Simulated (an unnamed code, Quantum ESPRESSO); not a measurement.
## InSb [001], zinc blende: pulling along c

The c axis is held at a set length while the cell relaxes sideways. How do the lateral strain and the stress follow? The strained cell has c along the load; unstrained it is a = 4.6055 Å, b = 4.6055 Å, c = 6.5132 Å, α = 90.00°, β = 90.00°, γ = 90.00°, with 4 atoms.

Calculated with Quantum ESPRESSO 7.5, PBEsol, GBRV 1.5 ultrasoft potentials, cutoff 680 eV, Fermi–Dirac smearing 0.02 eV, k-mesh 6×6×5, no spin polarisation, no spin-orbit coupling.

Relaxed positions at 0 %:

```
atom       x       y       z
  Sb  0.5000  0.0000  0.7500
  Sb  0.0000  0.5000  0.2500
  In  0.0000  0.0000  0.0000
  In  0.5000  0.5000  0.5000
```

```csv
ε_c (%),a (Å),c (Å),ε_a (%),"σ (GPa, tension positive)"
−3,4.6592,6.3178,1.166,−0.90
−2,4.6422,6.3830,0.796,−0.56
−1,4.6255,6.4481,0.434,−0.21
0,4.6086,6.5132,0.068,0.13
2,4.5769,6.6435,−0.622,0.90
3,4.5619,6.7086,−0.948,1.32
```

**Question.** Fit both responses and give the free strain and the stress at +1 %, a row left out above.

Least squares with y = y0 + y1 ε + y2 ε² (ε in %) gives ε_a = 0.071 + (−0.3532) ε + (0.0042) ε² and σ = 0.14 + (0.368) ε + (0.008) ε² GPa. The linear terms put the ratio of free to applied strain at −0.353 and the Young modulus at 37 GPa.

At +1 % the free strain comes out as −0.278 %. The run itself gives −0.272 %, so the estimate misses by 0.006 %; the fitted rows themselves lie up to 0.005 % off the law.

The stress comes out as 0.52 GPa. The run itself gives 0.51 GPa, so the estimate misses by 0.01 GPa, a rounding's worth.

Along a cube axis ν = C12/(C11 + C12) and Y = (C11 − C12)(C11 + 2C12)/(C11 + C12), so C11 = Y(1 − ν)/[(1 + ν)(1 − 2ν)] = 60 GPa and C12 = 33 GPa.

The same fit over all rows at other levels or in other programs gives the strain ratio = −0.359 with PBEsol (unnamed code) and −0.354 with PBEsol (Quantum ESPRESSO, PseudoDojo).

Wall times in the study that this comes from, which may hold more runs than are used here (PBEsol, InSb), on shared hosts:

| program | run | atoms | k-mesh | cutoff | hardware | runs | wall time |
| --- | --- | --- | --- | --- | --- | --- | --- |
| unnamed code | cell relaxation | 2 | 7×7×7 | 600 eV | 4 threads of Arm Neoverse V1 | 1 | 3.7 s |
| unnamed code | cell relaxation | 4 | 6×6×4 | 600 eV | 4 threads of Arm Neoverse V1 | 4 | 14 to 16 s each |
| unnamed code | cell relaxation and bands | 4 | 6×6×4 | 600 eV | 4 threads of Arm Neoverse V1 | 3 | 24 to 27 s each |

[Logs are printed without paths, hosts, clocks, repeated set-up lines and the standing remarks that a program may print on its own settings, such as how far it seeks lower states.]
